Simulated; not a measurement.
**Ti(0001) / 6.0 Å vacuum / Ti(0001): current against voltage**

Wanted: I(V), the biased transmission and the potential profile of Ti(0001) / 6.0 Å vacuum / Ti(0001).

Calculated with an electronic-structure code; plane-wave DFT, PBE, PAW files; density and current solved under bias between two reservoirs (Landauer), atoms on ideal sites.

### 1. Starting point

The cell holds 22 atoms: 22 Ti. Cell: a = 2.950 Å, b = 2.950 Å, c = 66.860 Å, α = 90.0°, β = 90.0°, γ = 120.0°. It derives from Ti. Regions: left lead, 11 atoms (11 Ti); right lead, 11 atoms (11 Ti). Vacuum lies along c.

### 2. Under bias

The density is solved on a 8×8 mesh with one point along the slab's normal, since vacuum closes the cell; the transmission takes a finer 16×16 mesh, because tunnelling weighs small parts of the zone. The current is taken at 300 K, and the energy step of 0.036 eV resolves that Fermi function; the density is filled with the wider smearing of 0.1 eV, which the coarser mesh needs. The outer part of each lead acts as a reservoir.

input.yaml

```yaml
crystal:
  lattice:
    - [2.95, 0.0, 0.0]
    - [-1.475, 2.5547749412, 0.0]
    - [0.0, 0.0, 66.86]
  atoms:
    - { symbol: Ti, position: [0.3333333333, 0.6666666667, 0.1046963805] }
    - { symbol: Ti, position: [0.6666666667, 0.3333333333, 0.1397397547] }
    - { symbol: Ti, position: [0.3333333333, 0.6666666667, 0.1747831289] }
    - { symbol: Ti, position: [0.6666666667, 0.3333333333, 0.2098265031] }
    - { symbol: Ti, position: [0.3333333333, 0.6666666667, 0.2448698774] }
    - { symbol: Ti, position: [0.6666666667, 0.3333333333, 0.2799132516] }
    - { symbol: Ti, position: [0.3333333333, 0.6666666667, 0.3149566258] }
    - { symbol: Ti, position: [0.6666666667, 0.3333333333, 0.35] }
    - { symbol: Ti, position: [0.3333333333, 0.6666666667, 0.3850433742] }
    - { symbol: Ti, position: [0.6666666667, 0.3333333333, 0.4200867484] }
    - { symbol: Ti, position: [0.3333333333, 0.6666666667, 0.4551301226] }
    - { symbol: Ti, position: [0.3333333333, 0.6666666667, 0.5448698774] }
    - { symbol: Ti, position: [0.6666666667, 0.3333333333, 0.5799132516] }
    - { symbol: Ti, position: [0.3333333333, 0.6666666667, 0.6149566258] }
    - { symbol: Ti, position: [0.6666666667, 0.3333333333, 0.65] }
    - { symbol: Ti, position: [0.3333333333, 0.6666666667, 0.6850433742] }
    - { symbol: Ti, position: [0.6666666667, 0.3333333333, 0.7200867484] }
    - { symbol: Ti, position: [0.3333333333, 0.6666666667, 0.7551301226] }
    - { symbol: Ti, position: [0.6666666667, 0.3333333333, 0.7901734969] }
    - { symbol: Ti, position: [0.3333333333, 0.6666666667, 0.8252168711] }
    - { symbol: Ti, position: [0.6666666667, 0.3333333333, 0.8602602453] }
    - { symbol: Ti, position: [0.3333333333, 0.6666666667, 0.8953036195] }
kpoints:
  mp_grid: { grid: [8, 8, 1] }
hamiltonian:
  xc: pbe
scf:
  occupations: { method: fermi_dirac, width: 0.1 }
  max_iter: 80
output:
  current_voltage:
    leads: [[4, 6], [15, 17]]
    bias: [0.3, 0.6, 1.0, 1.5, 2.0]
    kmesh: [16, 16]
    de: 0.036
    electrode_ends: [10, 11]
  write_potential: true
  write_density: true
  volumetric_format: npy
  elf: true
```

The run is started by

```sh
dft run input.yaml --threads 4 --pin off --max-ram 15360MiB --backend cpu --events-out ev --progress --plain --runs-dir out
```

Numbers of over 12 decimals in the logs are rounded to 6 here.

The log of the run:

```text
Engine: dft, x86_64-unknown-linux-gnu
Pseudopotentials: kind: paw
Pseudopotential: Ti, paw, valence charge 12, recommended cutoff 420 eV (normal), Ti.paw
Functional definition: PBE
  parameter kappa = 0.804
  parameter beta = 0.066725
  exchange = pbe_x(kappa = kappa, mu = beta*pi^2/3)
  correlation = pbe_c(beta = beta)
Crystal: 22 atoms, lattice volume = 503.896 Å³
Basis set: ecut = 420 eV, 9679 PW (Γ)
Bands: 159, of which v1, the nominal top of the filled ones, is band 132 counted from 1 (131 counted from 0)
Symmetry: 12 space group operations
Space group: P-6m2 (ITA 187), of the structure as read, at distance tolerance 8.0e-5 Å
k-points: 10 of 64 (time reversal used)
Non-local potential: Ti, projectors of the file, l = 0: 3, l = 1: 2, l = 2: 3, l = 3: 1
PAW form: soft (Blöchl's): semilocal exchange-correlation on the pseudo side does not see the compensation charge
PAW one-centre angular grid: Ti, 590 points (default); XC on 64 Gauss nodes
Initial density: superposition of atomic densities (neutral atoms: chi_scale 0, normalization atom), corrected by the library's trained network
Initial wavefunctions: pseudopotential atomic-orbital guess
Functional: x = pbe(κ = 0.804, μ = 0.219515), c = pbe(β = 0.066725)
SCF iter   1: F=—  HF=-54989.452686 eV  |F-HF|=—  |Δ(HF+E_count)|=         —  Δρ=1.29e-2  dr2=3.99e1  ethr=1.77e-3  ⟨swp⟩=10.3  Hψ=8252  notcnv=0
preconditioner: auto → LDOS  [metal: Δε(μ)=0.011 eV  Ē_g=2.252 eV  σ=0.100 eV  W_gap=0.03  n_scr=52 (ndim 8)  ℏωp=15.5 eV  f_vac=0.195  D(μ)=32.26/eV (n_scr^D=378)  β→1.0]
SCF iter   2: F=—  HF=-54989.289408 eV  |F-HF|=—  |Δ(HF+E_count)|=   1.63e-1  Δρ=2.52e-3  dr2=1.61e-1  ethr=1.77e-3  ⟨swp⟩=1.3  Hψ=1835  notcnv=0
SCF iter   3: F=—  HF=-54989.285677 eV  |F-HF|=—  |Δ(HF+E_count)|=   3.73e-3  Δρ=9.43e-4  dr2=1.69e-2  ethr=6.10e-5  ⟨swp⟩=2.1  Hψ=2051  notcnv=0
SCF iter   4: F=—  HF=-54989.284928 eV  |F-HF|=—  |Δ(HF+E_count)|=   7.49e-4  Δρ=2.13e-4  dr2=6.95e-4  ethr=6.39e-6  ⟨swp⟩=2.6  Hψ=2385  notcnv=0
SCF iter   5: F=—  HF=-54989.285031 eV  |F-HF|=—  |Δ(HF+E_count)|=   1.03e-4  Δρ=1.03e-4  dr2=1.10e-4  ethr=2.63e-7  ⟨swp⟩=3.5  Hψ=2330  notcnv=0
SCF iter   6: F=—  HF=-54989.285043 eV  |F-HF|=—  |Δ(HF+E_count)|=   1.17e-5  Δρ=3.64e-5  dr2=3.48e-5  ethr=4.18e-8  ⟨swp⟩=2.5  Hψ=2146  notcnv=0
SCF iter   7: F=—  HF=-54989.285222 eV  |F-HF|=—  |Δ(HF+E_count)|=   1.79e-4  Δρ=1.31e-5  dr2=2.94e-6  ethr=1.32e-8  ⟨swp⟩=2.9  Hψ=2170  notcnv=0
SCF iter   8: F=—  HF=-54989.285222 eV  |F-HF|=—  |Δ(HF+E_count)|=   1.35e-7  Δρ=4.36e-6  dr2=2.22e-7  ethr=1.11e-9  ⟨swp⟩=2.5  Hψ=2290  notcnv=0
SCF iter   9: F=-54989.285222 eV  HF=-54989.285222 eV  |F-HF|=1.18e-8  |Δ(HF+E_count)|=   6.26e-9  Δρ=1.10e-6  dr2=1.93e-8  ethr=3.79e-11  ⟨swp⟩=9.1  Hψ=3710  notcnv=0
SCF 1 converged in 9 iterations: F = -54989.285222 eV  dr2 = 1.93e-8
  greatest PAW one-centre occupation: 0.999 electrons in one spin orbital (limit 2), on the Ti atom at site 12 (counted from 0), in its partial waves of l = 0
bias +0 V, iteration  1: dr2 3.47e-2 eV, mean Fermi level 9.1884 eV
bias +0 V, iteration  2: dr2 1.17e-3 eV, mean Fermi level 9.1909 eV
bias +0 V, iteration  3: dr2 5.54e-4 eV, mean Fermi level 9.1898 eV
bias +0 V, iteration  4: dr2 2.43e-5 eV, mean Fermi level 9.1901 eV
bias +0 V, iteration  5: dr2 7.22e-7 eV, mean Fermi level 9.1903 eV
bias +0 V, iteration  6: dr2 1.37e-7 eV, mean Fermi level 9.1903 eV
bias +0 V, iteration  7: dr2 2.26e-8 eV, mean Fermi level 9.1904 eV
bias +0.3 V, iteration  1: dr2 3.56e2 eV, mean Fermi level 9.1759 eV
bias +0.3 V, iteration  2: dr2 3.18e1 eV, mean Fermi level 9.1929 eV
bias +0.3 V, iteration  3: dr2 2.72e0 eV, mean Fermi level 9.1913 eV
bias +0.3 V, iteration  4: dr2 3.63e-2 eV, mean Fermi level 9.1930 eV
bias +0.3 V, iteration  5: dr2 2.36e-3 eV, mean Fermi level 9.1927 eV
bias +0.3 V, iteration  6: dr2 2.96e-4 eV, mean Fermi level 9.1927 eV
bias +0.3 V, iteration  7: dr2 3.43e-5 eV, mean Fermi level 9.1926 eV
bias +0.3 V, iteration  8: dr2 1.62e-5 eV, mean Fermi level 9.1926 eV
bias +0.3 V, iteration  9: dr2 5.05e-6 eV, mean Fermi level 9.1926 eV
bias +0.3 V, iteration 10: dr2 1.54e-7 eV, mean Fermi level 9.1926 eV
bias +0.3 V, iteration 11: dr2 6.10e-9 eV, mean Fermi level 9.1926 eV
bias +0.6 V, iteration  1: dr2 3.19e-2 eV, mean Fermi level 9.1946 eV
bias +0.6 V, iteration  2: dr2 3.23e-3 eV, mean Fermi level 9.1967 eV
bias +0.6 V, iteration  3: dr2 5.41e-4 eV, mean Fermi level 9.1969 eV
bias +0.6 V, iteration  4: dr2 1.20e-4 eV, mean Fermi level 9.1974 eV
bias +0.6 V, iteration  5: dr2 1.50e-4 eV, mean Fermi level 9.1975 eV
bias +0.6 V, iteration  6: dr2 1.50e-5 eV, mean Fermi level 9.1976 eV
bias +0.6 V, iteration  7: dr2 1.06e-6 eV, mean Fermi level 9.1977 eV
bias +0.6 V, iteration  8: dr2 5.28e-7 eV, mean Fermi level 9.1977 eV
bias +0.6 V, iteration  9: dr2 2.88e-8 eV, mean Fermi level 9.1977 eV
bias +1 V, iteration  1: dr2 3.81e-1 eV, mean Fermi level 9.2019 eV
bias +1 V, iteration  2: dr2 1.00e-1 eV, mean Fermi level 9.2028 eV
bias +1 V, iteration  3: dr2 9.95e-3 eV, mean Fermi level 9.2013 eV
bias +1 V, iteration  4: dr2 1.59e-3 eV, mean Fermi level 9.2016 eV
bias +1 V, iteration  5: dr2 4.28e-5 eV, mean Fermi level 9.2015 eV
bias +1 V, iteration  6: dr2 9.91e-6 eV, mean Fermi level 9.2014 eV
bias +1 V, iteration  7: dr2 5.16e-6 eV, mean Fermi level 9.2013 eV
bias +1 V, iteration  8: dr2 1.77e-6 eV, mean Fermi level 9.2014 eV
bias +1 V, iteration  9: dr2 1.70e-7 eV, mean Fermi level 9.2013 eV
bias +1 V, iteration 10: dr2 4.61e-8 eV, mean Fermi level 9.2013 eV
bias +1.5 V, iteration  1: dr2 1.88e0 eV, mean Fermi level 9.2052 eV
bias +1.5 V, iteration  2: dr2 7.78e-1 eV, mean Fermi level 9.2044 eV
bias +1.5 V, iteration  3: dr2 2.40e-1 eV, mean Fermi level 9.1994 eV
[...]
bias +2 V, iteration  1: dr2 2.09e-1 eV, mean Fermi level 9.2026 eV
bias +2 V, iteration  2: dr2 2.70e-1 eV, mean Fermi level 9.2016 eV
bias +2 V, iteration  3: dr2 2.50e-2 eV, mean Fermi level 9.2002 eV
bias +2 V, iteration  4: dr2 5.47e-2 eV, mean Fermi level 9.2019 eV
bias +2 V, iteration  5: dr2 5.17e-3 eV, mean Fermi level 9.1999 eV
bias +2 V, iteration  6: dr2 1.09e-3 eV, mean Fermi level 9.2001 eV
bias +2 V, iteration  7: dr2 5.52e-5 eV, mean Fermi level 9.1999 eV
bias +2 V, iteration  8: dr2 3.99e-5 eV, mean Fermi level 9.2000 eV
bias +2 V, iteration  9: dr2 8.60e-6 eV, mean Fermi level 9.2000 eV
bias +2 V, iteration 10: dr2 2.55e-6 eV, mean Fermi level 9.2000 eV
bias +2 V, iteration 11: dr2 1.07e-7 eV, mean Fermi level 9.2000 eV
bias +2 V, iteration 12: dr2 1.74e-8 eV, mean Fermi level 9.2000 eV
transmission: 99 of 990 steps passed
transmission: 198 of 990 steps passed
[...]
transmission: 990 of 990 steps passed
WARN: The output density's exchange-correlation potential varies sharply where the density is thin. Do not read a vacuum level from v_tot or v_xc, or from such a field of the output density. On a cell that repeats whose density bears no net charge and no dipole along the vacuum's axis use v_es (v_loc + v_h of the components); under efield.dipole_correction with no amplitude use v_es + v_field, which holds any externa [...]
SCF converged after 9 iterations
Free energy (F): -54989.285222 eV
Harris-Foulkes:  -54989.285222 eV  (|F-HF|=1.18e-8)
Internal energy: -54988.239705 eV  (E = F + TS)
E sigma→0 (E₀):  -54988.762463 eV
Entropy (-TS):   -1.045517 eV (-47.524 meV/atom)
Fermi energy:    9.190061 eV
--- Per-component energies (eV) ---
  E_band       = -4565.634785
  E_kinetic    = 5975.603199
  E_local      = -242865.974732  (includes V_loc(G=0)·N_el)
  E_nonlocal   = 180.821856
  E_hartree    = 119286.382626
  E_xc         = -2135.456464
  E_vxc        = -2670.631248  (∫ρ·V_xc dr)
  E_paw        = -23046.145993  (= ΣΔE_a)
  E_vpaw       = -3758.272595  (= ΣTr[D̂ρ^β])
  E_aug_tail   = 0.002680  (compensation charges beyond the density's cutoff)
  E_ewald      = 87616.527125
  E_smearing   = -1.045517  (= −TS)
  E_closure    = -0.000000  (closes the sum)
  Σ components = -54989.285222   (vs F -54989.285222, Δ=0.00e0)
--- Band table (eV; the first three rows and the last of 10) ---
  k-point 0: bands = [... 128 lower, 9.8405, 9.8405, 9.8405, 9.8405, 9.8426, 9.8456, 9.8456, 9.8456, ... 23 higher]
  k-point 1: bands = [... 128 lower, 9.4767, 9.4769, 9.5348, 9.5464, 9.5743, 9.5905, 9.6001, 9.6431, ... 23 higher]
  k-point 2: bands = [... 128 lower, 8.9331, 8.9352, 9.1139, 9.1511, 9.1512, 9.1862, 9.4739, 9.4821, ... 23 higher]
  k-point 9: bands = [... 128 lower, 8.6829, 8.6839, 8.8882, 8.8897, 8.9509, 8.9520, 9.0917, 9.0926, ... 23 higher]
--- Current–voltage curve ---
  leads      : [4, 6] from 7.00 to 30.43 and [15, 17] from 36.43 to 59.86 Å, reservoirs outside 21.91 and 44.95
  electrodes : end at 30.43 and 36.43 Å
  density    : 452 bands, filled at a thermal energy of 1.000e-1 eV; current at 300 K
  bias (V)   current (A)   every other point   every other energy   edges, levels   drop (V)   electrons moved   misfit (meV)   iterations
        +0      0.0000e0            0.0000e0             0.0000e0        0.0000e0     +0.000            0.00e0           44.8   7
      +0.3     9.2743e-7           6.9319e-7            9.2429e-7       1.0345e-7     +0.278           7.22e-4           50.6   11
      +0.6     1.6416e-6           1.2739e-6            1.6415e-6       3.3123e-8     +0.559           4.19e-3           52.3   9
        +1     4.1724e-6           4.1067e-6            4.1725e-6       2.3673e-7     +0.943           1.18e-2           49.3   10
      +1.5     2.5967e-6           2.2469e-6            2.4895e-6       4.8998e-7     +1.456           2.33e-2           62.3   12
        +2     2.5319e-6           2.6630e-6            2.5610e-6       5.5600e-8     +1.953           3.34e-2           67.5   12
  At 0 V the conductance is 7.7024e-6 S, 1.0220e14 S/m².
```

Wall time 16 min (4 threads of Intel Xeon Platinum 8488C (Sapphire Rapids), shared host); peak memory 5.8 GiB.

This step gave:

* free energy: -54989.2852 eV
* energy at zero smearing: -54988.7625 eV
* Fermi energy: 9.190 eV
* conductance at 0 V: 1.02e14 S/m²
* conductance at 0 V per cell: 0.09941 G₀
* current at 0.3 V: 9.27e-7 A
* voltage drop at 0.3 V: 0.2776 V
* current at 0.6 V: 1.64e-6 A
* voltage drop at 0.6 V: 0.5595 V
* current at 1 V: 4.17e-6 A
* voltage drop at 1 V: 0.9432 V
* current at 1.5 V: 2.60e-6 A
* voltage drop at 1.5 V: 1.456 V
* current at 2 V: 2.53e-6 A
* voltage drop at 2 V: 1.953 V
* cell area: 7.537 Å²

Cell area 7.537 Å². Table of current through one cell, I by bias:

| bias (V) | current through one cell, I (μA) |
| --- | --- |
| 0.000 | 0 |
| 0.300 | 0.927 |
| 0.600 | 1.64 |
| 1.000 | 4.17 |
| 1.500 | 2.60 |
| 2.000 | 2.53 |

Curves for up to five of the biases; the window between the two Fermi levels is ±V/2. Transmission per spin, zone mean against energy, zero at the mean Fermi level; read off at these points:

| energy (eV) | 0 V | 0.3 V | 0.6 V | 1.5 V | 2 V |
| --- | --- | --- | --- | --- | --- |
| -1.20 | - | - | - | - | 0.0152 |
| -1.00 | - | - | - | 0.00145 | 0.00144 |
| -0.80 | - | - | - | 2.4e-5 | 0.00111 |
| -0.60 | - | - | - | 2.6e-4 | 0.00293 |
| -0.40 | - | 0.0669 | 0.00721 | 0.00128 | 1.6e-4 |
| -0.36 | - | 0.0847 | 0.00558 | 0.00235 | 3.0e-4 |
| -0.20 | 0.0881 | 0.0408 | 0.0125 | 0.00889 | 0.00150 |
| -0.14 | 0.0840 | 0.0581 | 0.00795 | 0.0154 | 0.00257 |
| 0.00 | 0.110 | 0.0589 | 0.0459 | 0.0359 | 0.00809 |
| 0.07 | 0.0768 | 0.0271 | 0.0441 | 0.0588 | 0.00600 |
| 0.11 | 0.0849 | 0.0298 | 0.0734 | 0.0208 | 0.00465 |
| 0.20 | 0.0653 | 0.0318 | 0.0717 | 0.0448 | 0.00840 |
| 0.40 | - | 0.0550 | 0.0536 | 0.0527 | 0.0270 |
| 0.50 | - | - | 0.0284 | 0.0638 | 0.0187 |
| 0.60 | - | - | - | 0.0286 | 0.0442 |
| 0.80 | - | - | - | 0.0159 | 0.0551 |
| 1.00 | - | - | - | 0.0174 | 0.0438 |
| 1.20 | - | - | - | - | 0.00816 |

The open channels of the leads at 0 V, zone mean by energy, zero at the Fermi level:

| energy (eV) | channels left | channels right |
| --- | --- | --- |
| -0.288 | 0.492 | 0.492 |
| -0.252 | 0.445 | 0.445 |
| -0.216 | 0.516 | 0.516 |
| -0.180 | 0.492 | 0.492 |
| -0.144 | 0.633 | 0.633 |
| -0.108 | 0.586 | 0.586 |
| -0.072 | 0.539 | 0.539 |
| -0.036 | 0.656 | 0.656 |
| 0.000 | 0.664 | 0.664 |
| 0.036 | 0.688 | 0.688 |
| 0.072 | 0.734 | 0.734 |
| 0.108 | 0.777 | 0.777 |
| 0.144 | 0.781 | 0.781 |
| 0.180 | 0.875 | 0.875 |
| 0.216 | 0.805 | 0.805 |
| 0.252 | 1.06 | 1.06 |
| 0.288 | 1.18 | 1.18 |

Hartree potential energy less that at 0 V, planar mean against z:

| z (Å) | 0.3 V (eV) | 0.6 V (eV) | 1 V (eV) | 1.5 V (eV) | 2 V (eV) |
| --- | --- | --- | --- | --- | --- |
| 2.5 | 0.0826 | 0.168 | 0.280 | 0.414 | 0.550 |
| 5.0 | 0.151 | 0.305 | 0.508 | 0.756 | 1.00 |
| 7.5 | 0.152 | 0.308 | 0.512 | 0.761 | 1.01 |
| 10.0 | 0.152 | 0.307 | 0.510 | 0.760 | 1.01 |
| 12.5 | 0.152 | 0.306 | 0.509 | 0.759 | 1.01 |
| 15.0 | 0.150 | 0.303 | 0.505 | 0.756 | 1.00 |
| 17.5 | 0.146 | 0.295 | 0.494 | 0.748 | 0.994 |
| 20.0 | 0.143 | 0.290 | 0.486 | 0.742 | 0.987 |
| 22.5 | 0.138 | 0.279 | 0.476 | 0.732 | 0.978 |
| 25.0 | 0.135 | 0.273 | 0.468 | 0.723 | 0.964 |
| 27.5 | 0.136 | 0.276 | 0.469 | 0.727 | 0.965 |
| 30.0 | 0.131 | 0.268 | 0.460 | 0.710 | 0.953 |
| 32.5 | -0.00788 | -0.0122 | 0.0753 | 0.310 | 0.544 |
| 35.0 | -0.0826 | -0.228 | -0.460 | -0.756 | -1.02 |
| 37.5 | -0.118 | -0.252 | -0.458 | -0.721 | -0.977 |
| 40.0 | -0.137 | -0.285 | -0.481 | -0.731 | -0.980 |
| 42.5 | -0.134 | -0.273 | -0.462 | -0.726 | -0.974 |
| 45.0 | -0.138 | -0.279 | -0.471 | -0.723 | -0.973 |
| 47.5 | -0.142 | -0.281 | -0.470 | -0.726 | -0.976 |
| 50.0 | -0.145 | -0.286 | -0.477 | -0.733 | -0.983 |
| 52.5 | -0.146 | -0.290 | -0.484 | -0.737 | -0.987 |
| 55.0 | -0.147 | -0.292 | -0.488 | -0.739 | -0.989 |
| 57.5 | -0.148 | -0.292 | -0.488 | -0.739 | -0.989 |
| 60.0 | -0.147 | -0.292 | -0.488 | -0.738 | -0.988 |
| 62.5 | -0.134 | -0.265 | -0.438 | -0.664 | -0.889 |
| 65.0 | -0.0575 | -0.112 | -0.185 | -0.283 | -0.381 |

ELF in the ca plane at fractional y = 0.667, with atoms of Ti within 0.2 Å of it. It is the smooth field of the valence electrons, not physical close to the nuclei.

Ten even steps from '0' (0.00) to '9' (0.70), each cell a mean:
```
13543235422321354324541232145432356642100000
13653346422421364334641232136433356642100000
24322322431222432332242122243233223332100000
54247862354445424785235444642578611111000000
95375384389998538448438899953744830010000000
95385285389999538438438999953743840010000000
64258862365456425886236545652688720111000000
24323322432222431332242122243233212331100000
```
Columns run along c (16.0 Å, from fractional 0.73 to 0.97 of the cell), rows up along a (3.0 Å). Atoms in or near the plane, at fractional coordinates: Ti at (0.76, 0.33), Ti at (0.83, 0.33), Ti at (0.90, 0.33).

Valence density in the ca plane at fractional y = 0.667, with atoms of Ti within 0.2 Å of it. It is the smooth field of the valence electrons, not physical close to the nuclei.

Ten steps, logarithmic in the rise over the least value, from '0' (0.00 × 1e0 e/Å³) to '9' (9.22 × 1e0 e/Å³), each cell a mean:
```
22222222223432222222222343222222211000000000
22222222223432222222222343222222211000000000
22223432222332223443222333222344311000000000
22257863222222235786322222223578621000000000
22379985222222247998422222224899841000000000
22479985222222247998522222224899841000000000
22358863222222235886322222223688621000000000
22234432222332223443222233222344311000000000
```
Columns run along c (16.0 Å, from fractional 0.73 to 0.97 of the cell), rows up along a (3.0 Å). Atoms in or near the plane, at fractional coordinates: Ti at (0.76, 0.33), Ti at (0.83, 0.33), Ti at (0.90, 0.33).

Electrostatic potential energy in the ca plane at fractional y = 0.667, with atoms of Ti within 0.2 Å of it. With pseudopotentials it is smooth inside the atoms' cores, unlike the true potential.

Ten even steps from '0' (-29 eV) to '9' (14 eV), each cell a mean:
```
78988889886457898888988645789888899999999999
78988889886457898888988645789888899999999999
88876578887678887657888767888755789999999999
88741136888888874113688888887311378999999999
98620004899999861001489999985100058999999999
98610004899999861000489999985100058999999999
88731026888888873102689888987310268999999999
88875568887778887556888777888755689999999999
```
Columns run along c (16.0 Å, from fractional 0.73 to 0.97 of the cell; values clipped at the 3rd and 97th percentile), rows up along a (3.0 Å). Atoms in or near the plane, at fractional coordinates: Ti at (0.76, 0.33), Ti at (0.83, 0.33), Ti at (0.90, 0.33).

The biased cycles converged, and the potential of a lead differs from one period to the next by at most 68 meV, more than the few hundredths of an eV wanted.

By hand: at 2 V the transmission averages 0.0162 per spin between −V/2 and V/2, so I ≈ G0 T V = 7.748×10⁻⁵ S × 0.0162 × 2 V = 2.5e-6 A, against 2.5e-6 A from the program's sum.

### 3. Differences of the sweep

This step: plane-wave DFT, PBE, PAW files; density and current solved under bias between two reservoirs (Landauer), differences of the sweep.

The dI/dV by differences by bias:

| bias (V) | dI/dV by differences (G0 a cell) |
| --- | --- |
| 0.150 | 0.0399 |
| 0.450 | 0.0307 |
| 0.800 | 0.0817 |
| 1.250 | -0.0407 |
| 1.750 | -0.00167 |

[end of part 1 of 2]

[Logs are printed without paths, hosts, clocks, repeated set-up lines and the standing remarks that a program may print on its own settings, such as how far it seeks lower states.]

[Hosts, paths, dates, database ids (printed as entryN), source tags and the programs' standing remarks are cut or masked in the printed files.]
